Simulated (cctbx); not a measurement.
# Cu2AgS2 across an absorption edge

Space group P4_2/nmc (no. 137, origin choice 1), a = 6.9920 Å, b = 6.9920 Å, c = 15.0240 Å, α = 90.00°, β = 90.00°, γ = 90.00°.

```csv
atom,mult.,x,y,z,Ueq (Å²)
Ag1,8,0.7339,0,0.4210,0.0172
Cu1,8,0.7513,1/2,0.3934,0.0220
Cu2,8,0.7419,1/2,0.7571,0.0181
S1,8,0.7113,0,0.6007,0.0199
S2,8,0.7254,1/2,0.6168,0.0238
```

The model is made up (kin elements in a known structure type, no relaxation), so it says nothing on whether the phase exists.

Calculated with cctbx: free-atom f′ and f″ from the Sasaki tables, no fine structure; amplitudes in electrons.

```
E (eV)  F 1 1 2  F 1 1 4  F 0 1 2  F 0 1 1
 24914     34.3     26.6     14.5     35.9
 25264     34.0     26.4     11.7     33.4
 25394     33.7     26.2      9.2     31.3
 25454     33.4     26.0      6.9     29.3
 25484     33.1     25.8      4.6     27.3
 25499     32.8     25.6      2.3     25.3
 25506     32.6     25.4      0.8     23.6
 25510     32.4     25.2      1.9     21.8
 25518     31.9     24.9     12.2     20.3
 25522     32.5     25.3     10.5     24.3
 25529     32.8     25.5     10.5     26.4
 25544     33.1     25.8     11.2     28.6
 25574     33.4     26.0     12.4     30.7
 25664     33.8     26.3     14.5     33.5
 25914     34.3     26.6     17.1     36.5
```

**Question.** Which edge is crossed, and why do the reflections move as they do?

The K edge of Ag. The edge is at 25514 eV. f′ of Ag falls from -4.8 e at 25394 eV to -7.8 e at 4 eV below it, and f″ steps from 0.55 to 3.62 e across it. Over that approach |F| changes by -4 % (1 1 2), -4 % (1 1 4), -79 % (0 1 2) and -30 % (0 1 1): a reflection falls where Ag scatters in phase with the total and rises where it scatters against it; it hardly moves where the Ag term is small or cancels by symmetry. Above the edge the larger f″ enters the imaginary part, where it can add to or cancel the other atoms' f″. The structure is centrosymmetric, so Friedel mates stay equal.

Measured cost: 0.21 s on 1 thread of Arm Neoverse V2, shared host (cctbx, resonant scattering, Cu2AgS2).

[Logs are printed without paths, hosts, clocks, repeated set-up lines and the standing remarks that a program may print on its own settings, such as how far it seeks lower states.]
